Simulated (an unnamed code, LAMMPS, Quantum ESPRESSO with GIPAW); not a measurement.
# 27Al and 17O NMR of a model of aluminate glass, part 2 of 3

LAMMPS, the unnamed code and Quantum ESPRESSO with GIPAW; PBE.

So far: Making the glass; Relaxation by DFT.

### Step 3. Field gradients

Quadrupolar couplings follow from the ground-state density, with its shape near the nuclei restored by PAW, so they come from a single point.

This step: DFT, PBE, plane waves, PAW, scalar-relativistic, field gradients; PAW set soft_1, on the relaxed atoms.

input.yaml

```yaml
crystal:
  lattice:
    - [7.57858792, -0.21313084, -0.29737705]
    - [-0.21313084, 7.49331111, 0.34326373]
    - [-0.29737705, 0.34326373, 7.48834011]
  atoms:
    - { symbol: Al, position: [0.90470826, 0.91533552, 0.48694358] }
    - { symbol: Al, position: [0.31367133, 0.38257843, 0.81136728] }
[... 20 atom lines left out ...]
    - { symbol: O, position: [0.93862216, 0.12355564, 0.04428641] }
    - { symbol: O, position: [0.11340605, 0.44863998, 0.6948429] }
    - { symbol: O, position: [0.26686738, 0.91467629, 0.05211376] }
    - { symbol: O, position: [0.24700045, 0.13680704, 0.33796163] }
    - { symbol: O, position: [0.38026133, 0.16053293, 0.74529323] }
    - { symbol: O, position: [0.85644931, 0.45919774, 0.16505058] }
  symmetry: { detect: false }
kpoints:
  mp_grid: { grid: [2, 2, 2] }
scf:
  occupations: { method: fixed }
hamiltonian:
  xc: pbe
  pseudopotentials: { kind: paw, frozen_core: stored, paw: { folder: soft_1 } }
output:
  forces: true
  stress: true
  efg: { quadrupole_moments_barn: { Al: 0.1466, Ba: 0.236, O: -0.02558 } }
  write_density: true
  write_potential: true
  elf: true
  volumetric_format: npy
```

Started as:

```sh
$ dft run input.yaml --threads 4 --pin off --max-ram 16384MiB --backend cpu --events-out ev --progress --plain --runs-dir out
```

Log:

```text
[... set-up, SCF cycles and energies left out ...]
--- PAW observables at the nuclei: V_zz in 10²¹ V/m², potentials from the cell's mean, atoms counted from 1 ---
  atom   1  Al V_zz =    +1.417707   η = 0.8569   by run symmetry: not_imposed   C_q = +5.0254 MHz
            electrostatic potential = -1230.065559 V   contact ρ = none
  atom   2  Al V_zz =    +2.331265   η = 0.5259   by run symmetry: not_imposed   C_q = +8.2638 MHz
            electrostatic potential = -1229.690566 V   contact ρ = none
  atom   3  Al V_zz =    -2.512652   η = 0.6048   by run symmetry: not_imposed   C_q = -8.9068 MHz
            electrostatic potential = -1229.625443 V   contact ρ = none
  atom   4  Al V_zz =    -0.958695   η = 0.2035   by run symmetry: not_imposed   C_q = -3.3984 MHz
            electrostatic potential = -1230.126350 V   contact ρ = none
  atom   5  Al V_zz =    -2.553516   η = 0.2229   by run symmetry: not_imposed   C_q = -9.0516 MHz
            electrostatic potential = -1229.843669 V   contact ρ = none
  atom   6  Al V_zz =    -1.668260   η = 0.6277   by run symmetry: not_imposed   C_q = -5.9136 MHz
            electrostatic potential = -1229.238968 V   contact ρ = none
  atom   7  Al V_zz =    +2.689244   η = 0.5214   by run symmetry: not_imposed   C_q = +9.5328 MHz
            electrostatic potential = -1229.935555 V   contact ρ = none
  atom   8  Al V_zz =    -2.182873   η = 0.3373   by run symmetry: not_imposed   C_q = -7.7378 MHz
            electrostatic potential = -1229.183157 V   contact ρ = none
  atom   9  Ba V_zz =   +16.056485   η = 0.8542   by run symmetry: not_imposed   C_q = +91.6256 MHz
            electrostatic potential = -9622.334356 V   contact ρ = none
  atom  10  Ba V_zz =   +13.269570   η = 0.8243   by run symmetry: not_imposed   C_q = +75.7222 MHz
            electrostatic potential = -9622.419963 V   contact ρ = none
  atom  11  Ba V_zz =    +9.796884   η = 0.9286   by run symmetry: not_imposed   C_q = +55.9055 MHz
            electrostatic potential = -9622.782566 V   contact ρ = none
  atom  12  Ba V_zz =   -13.543795   η = 0.2440   by run symmetry: not_imposed   C_q = -77.2871 MHz
            electrostatic potential = -9622.858350 V   contact ρ = none
  atom  13  O  V_zz =    +2.711081   η = 0.8966   by run symmetry: not_imposed   C_q = -1.6769 MHz
            electrostatic potential = -623.396258 V   contact ρ = none
  atom  14  O  V_zz =    -3.487758   η = 0.8944   by run symmetry: not_imposed   C_q = +2.1573 MHz
            electrostatic potential = -622.989225 V   contact ρ = none
  atom  15  O  V_zz =    -4.280072   η = 0.4198   by run symmetry: not_imposed   C_q = +2.6473 MHz
            electrostatic potential = -623.258107 V   contact ρ = none
  atom  16  O  V_zz =    -2.034116   η = 0.6889   by run symmetry: not_imposed   C_q = +1.2581 MHz
            electrostatic potential = -623.922698 V   contact ρ = none
  atom  17  O  V_zz =    +3.704419   η = 0.4847   by run symmetry: not_imposed   C_q = -2.2913 MHz
            electrostatic potential = -623.054907 V   contact ρ = none
  atom  18  O  V_zz =    +3.010423   η = 0.9592   by run symmetry: not_imposed   C_q = -1.8620 MHz
            electrostatic potential = -623.279841 V   contact ρ = none
  atom  19  O  V_zz =    +3.087555   η = 0.5386   by run symmetry: not_imposed   C_q = -1.9097 MHz
            electrostatic potential = -622.823924 V   contact ρ = none
  atom  20  O  V_zz =    +3.907731   η = 0.7485   by run symmetry: not_imposed   C_q = -2.4170 MHz
            electrostatic potential = -623.458204 V   contact ρ = none
  atom  21  O  V_zz =    +4.313172   η = 0.2741   by run symmetry: not_imposed   C_q = -2.6678 MHz
            electrostatic potential = -623.209909 V   contact ρ = none
  atom  22  O  V_zz =    -5.099098   η = 0.4843   by run symmetry: not_imposed   C_q = +3.1539 MHz
            electrostatic potential = -622.118962 V   contact ρ = none
  atom  23  O  V_zz =    -4.297098   η = 0.6468   by run symmetry: not_imposed   C_q = +2.6578 MHz
            electrostatic potential = -623.802625 V   contact ρ = none
  atom  24  O  V_zz =    +3.350896   η = 0.5705   by run symmetry: not_imposed   C_q = -2.0726 MHz
            electrostatic potential = -623.678327 V   contact ρ = none
  atom  25  O  V_zz =    -3.723704   η = 0.9842   by run symmetry: not_imposed   C_q = +2.3032 MHz
            electrostatic potential = -622.785388 V   contact ρ = none
  atom  26  O  V_zz =    -4.842006   η = 0.4594   by run symmetry: not_imposed   C_q = +2.9949 MHz
            electrostatic potential = -622.057139 V   contact ρ = none
  atom  27  O  V_zz =    -5.363821   η = 0.4647   by run symmetry: not_imposed   C_q = +3.3176 MHz
            electrostatic potential = -621.911370 V   contact ρ = none
  atom  28  O  V_zz =    -3.139612   η = 0.5261   by run symmetry: not_imposed   C_q = +1.9419 MHz
            electrostatic potential = -623.911509 V   contact ρ = none
--- Band table (eV; the first three rows and the last of 8) ---
[...]
```

Wall time 5.5 s (4 threads of Intel Xeon 6975P-C (Granite Rapids), shared host); peak memory 1.4 GiB.

The largest coupling is 91.6 MHz, on Ba9 (Ba[7]).

Electrostatic potential energy in the bc plane at fractional x = 0.267, with atoms of Al and O within 0.2 Å of it. With pseudopotentials it is smooth inside the atoms' cores, unlike the true potential.

Ten even steps from '_' (-29 eV) to '@' (11 eV), each cell a mean:
```
@@@@@@@@@@@@@@**==++@@@@@@@@@@@@@@@@%%**##
@@@@@@@@@@%%##****##%%@@@@@@@@@@@@@@@@@@@@
@@@@@@@@@@##++++**++##%%@@@@@@@@@@@@@@@@@@
@@@@@@@@@@##++##%%****%%@@@@@@@@@@@@@@@@@@
@@@@@@@@@@%%++**##++**%%@@@@@@@@@@@@@@@@@@
##%%%%@@@@@@##**++**%%@@@@@@@@@@@@@@@@%%%%
++++##%%@@@@@@%%%%%%@@@@@@@@@@@@@@@@@@##++
%%##++##@@@@@@@@@@@@@@@@@@@@@@@@@@@@%%****
@@@@++**%%@@@@@@@@@@%%%%%%@@@@@@@@@@%%++##
%%##++##%%@@@@@@@@%%##**##%%@@@@@@@@%%**++
++++**%%@@@@@@@@%%**==::--++%%@@@@@@@@%%**
%%**----##@@@@@@%%++..____--##%%@@@@@@@@%%
@@==____::@@@@@@%%**::____--**%%@@@@@@@@@@
@@++____..%%@@@@%%##++::::++##%%@@@@@@@@@@
@@%%++--**%%%%%%%%%%##****##%%@@@@@@@@@@@@
%%%%%%%%%%%%%%%%@@@@@@%%%%%%@@@@@@@@@@@@@@
%%%%%%%%%%%%%%%%@@@@@@@@@@@@@@@@@@@@@@%%%%
%%@@@@@@@@@@%%++--**@@@@@@@@@@@@@@%%--..--
**@@@@@@@@@@##..__..##@@@@@@@@@@@@**______
##@@@@@@@@@@%%..____##@@@@@@@@@@@@%%..____
```
Columns run along b (7.5 Å; values clipped at the 3rd and 97th percentile), rows up along c (7.5 Å). Atoms in or near the plane, at fractional coordinates: Al at (0.02, 0.56), O at (0.39, 0.04), O at (0.91, 0.05), O at (0.14, 0.34).

Valence density in the bc plane at fractional x = 0.267, with atoms of Al and O within 0.2 Å of it. It is the smooth field of the valence electrons, not physical close to the nuclei.

Ten steps, logarithmic in the rise over the least value, from '0' (0.0 e/Å³) to '9' (7.5 e/Å³), each cell a mean:
```
421002456642000013565
211011234421000001233
111111112221000000011
122332111221000000000
123443212222100000001
234443222332100000111
223332112221100001122
112211011111000012221
001110000111110123321
112210001233321123321
244431002355542122222
357753112456653111111
479974212456653100001
368974211345543100001
246764211233432000011
233432222111110001222
322222344321000013454
421112467641000025787
531113589852000136998
531012589852100025898
```
Columns run along b (7.5 Å), rows up along c (7.5 Å). Atoms in or near the plane, at fractional coordinates: Al at (0.02, 0.56), O at (0.39, 0.04), O at (0.91, 0.05), O at (0.14, 0.34).

### Step 4. Ground state in pw.x

The magnetic response is built on the occupied wave functions of its own program, converged tightly since errors pass straight into the currents.

A patched development version of Quantum ESPRESSO. The PAW files were made with ld1.x from the pslibrary 1.0.0 recipes, with GIPAW reconstruction switched on.

scf.in

```
&control
  calculation = 'scf'
  prefix = 'x'
  outdir = './tmp/'
  pseudo_dir = './'
/
&system
  ibrav = 0
  nat = 28
  ntyp = 3
  ecutwfc = 50
  ecutrho = 330
  nbnd = 80
  nosym = .true.
/
&electrons
  conv_thr = 1.0d-09
  mixing_beta = 0.7
  electron_maxstep = 100
/
ATOMIC_SPECIES
  Al 26.982 Al.pbe-n-kjpaw_psl.1.0.0-gipaw.UPF
  Ba 137.327 Ba.pbe-spn-kjpaw_psl.1.0.0-gipaw.UPF
  O 15.999 O.pbe-n-kjpaw_psl.1.0.0-gipaw.UPF
CELL_PARAMETERS angstrom
  7.57858792 -0.21313084 -0.29737705
  -0.21313084 7.49331111 0.34326373
  -0.29737705 0.34326373 7.48834011
ATOMIC_POSITIONS crystal
  Al 0.90470826 0.91533552 0.48694358
  Al 0.31367133 0.38257843 0.81136728
  Al 0.10819965 1.01336902 0.17033943
  Al 0.56189475 0.73982077 0.68913776
  Al 0.41513325 0.27540795 0.21899718
  Al 0.45026622 0.01706255 0.94406652
  Al 0.80181316 0.22689921 0.17758195
  Al 0.28058513 0.02411863 0.56465355
  Ba 0.74832358 0.31279670 0.65430330
  Ba 1.02311078 0.68168979 0.89612000
  Ba 0.17323744 0.54609324 0.38018236
  Ba 0.64334026 0.68970258 0.21547378
  O 0.07794044 0.95063176 0.64792742
  O -0.00463385 0.83332932 0.29752356
  O 0.29064326 0.39438955 0.04367425
  O 0.51108633 0.41244211 0.37533266
  O 0.59237357 0.86322985 0.88181166
  O 0.40373026 0.84019588 0.53405495
  O 0.76675210 0.73768286 0.58487025
  O 0.50556178 0.51582560 0.75941800
  O 0.80814260 0.11704539 0.40186826
  O 0.56775502 0.16077965 0.10010480
  O 0.93862216 0.12355564 0.04428641
  O 0.11340605 0.44863998 0.69484290
  O 0.26686738 0.91467629 0.05211376
  O 0.24700045 0.13680704 0.33796163
  O 0.38026133 0.16053293 0.74529323
  O 0.85644931 0.45919774 0.16505058
K_POINTS automatic
  2 2 2 1 1 1
```

Started as:

```sh
$ mpirun -np 4 pw.x -nk 2 -in scf.in > scf.out
```

Log:

```text
[...]
as large as its charge; the limit is 4.5
     Functions over the limit replaced by smooth ones with the moment of the charge, as mend_augmentation asks: 4
     This moves results (see INPUT_PW). Waves and levels in the save fit builds from 8.0dev_s219 on

     bravais-lattice index     =            0
     lattice parameter (alat)  =      14.3381  a.u.
     unit-cell volume          =    2857.2512 (a.u.)^3
     number of atoms/cell      =           28
     number of atomic types    =            3
     number of electrons       =       160.00
     number of Kohn-Sham states=           80
     kinetic-energy cutoff     =      50.0000  Ry
     charge density cutoff     =     330.0000  Ry
     scf convergence threshold =      1.0E-09
     mixing beta               =       0.7000
     number of iterations used =            8  plain     mixing
     Exchange-correlation= SLA-PW-PBX-PBC
                           (   1   4   3   4   0   0   0)
[...]
Al                3.00    26.98200     Al( 1.00)
     Ba               10.00   137.32700     Ba( 1.00)
     O                 6.00    15.99900     O ( 1.00)

     No symmetry found
[...]
number of k points=     4
[...]
Dense  grid:   289189 G-vectors     FFT dimensions: (  90,  81,  81)

     Smooth grid:   136469 G-vectors     FFT dimensions: (  72,  64,  64)

     Check: negative core charge=   -0.000002

     Initial potential from superposition of free atoms

     starting charge     159.9137, renormalised to     160.0000
     Starting wfcs are  116 randomized atomic wfcs

     Self-consistent Calculation

     iteration #  1     ecut=    50.00 Ry     beta= 0.70
     Davidson diagonalization with overlap
     ethr =  1.00E-02,  avg # of iterations =  1.0

     total energy              =   -2724.60349402 Ry
     estimated scf accuracy    <      10.14438922 Ry

     iteration #  2     ecut=    50.00 Ry     beta= 0.70
     Davidson diagonalization with overlap
     ethr =  6.34E-03,  avg # of iterations =  7.0

     total energy              =   -2729.01662227 Ry
     estimated scf accuracy    <      12.10283986 Ry

     iteration #  3     ecut=    50.00 Ry     beta= 0.70
     Davidson diagonalization with overlap
     ethr =  6.34E-03,  avg # of iterations =  2.0

     total energy              =   -2728.05522570 Ry
     estimated scf accuracy    <       2.98143991 Ry

     iteration #  4     ecut=    50.00 Ry     beta= 0.70
     Davidson diagonalization with overlap
     ethr =  1.86E-03,  avg # of iterations =  7.5

     total energy              =   -2732.06864828 Ry
     estimated scf accuracy    <       4.18452377 Ry

     iteration #  5     ecut=    50.00 Ry     beta= 0.70
     Davidson diagonalization with overlap
     ethr =  1.86E-03,  avg # of iterations =  1.0

     total energy              =   -2731.44781913 Ry
     estimated scf accuracy    <       3.87616693 Ry

     iteration #  6     ecut=    50.00 Ry     beta= 0.70
     Davidson diagonalization with overlap
     ethr =  1.86E-03,  avg # of iterations =  1.0

     total energy              =   -2730.02044078 Ry
     estimated scf accuracy    <       2.59036129 Ry

[...]
total energy              =   -2731.00901068 Ry
[...]
iteration # 40     ecut=    50.00 Ry     beta= 0.70
     Davidson diagonalization with overlap
     ethr =  7.11E-12,  avg # of iterations =  1.0

     total energy              =   -2731.00901068 Ry
     estimated scf accuracy    <          7.7E-09 Ry

     iteration # 41     ecut=    50.00 Ry     beta= 0.70
     Davidson diagonalization with overlap
     ethr =  4.83E-12,  avg # of iterations =  2.0

     total energy              =   -2731.00901068 Ry
     estimated scf accuracy    <          2.3E-09 Ry

     iteration # 42     ecut=    50.00 Ry     beta= 0.70
     Davidson diagonalization with overlap
     ethr =  1.44E-12,  avg # of iterations =  4.0

     End of self-consistent calculation
     [one-electron energies left out]

!    total energy              =   -2731.00901068 Ry
     total all-electron energy =    -71382.073333 Ry
     estimated scf accuracy    <          2.0E-10 Ry

     The total energy is the sum of the following terms:
     one-electron contribution =    -223.24129792 Ry
     hartree contribution      =     211.52391629 Ry
     xc contribution           =    -223.84420578 Ry
     ewald contribution        =    -564.86636740 Ry
     one-center paw contrib.   =   -1930.58105586 Ry

     convergence has been achieved in  42 iterations
[...]
JOB DONE.
```

(Continued in part 3 of 3.)

[Banner, clock, file and message-heading lines were taken out of the pw.x and gipaw.x logs.]

[Logs are printed without paths, hosts, clocks, repeated set-up lines and the standing remarks that a program may print on its own settings, such as how far it seeks lower states.]

[Hosts, paths, dates, database ids (printed as entryN), source tags and the programs' standing remarks are cut or masked in the printed files.]

[Where a shifted k mesh is named, it is that of the shielding runs; field gradients and relaxations by the unnamed code can have run on the unshifted mesh.]

[This study's Quantum ESPRESSO runs used a patched development version (8.0dev).]
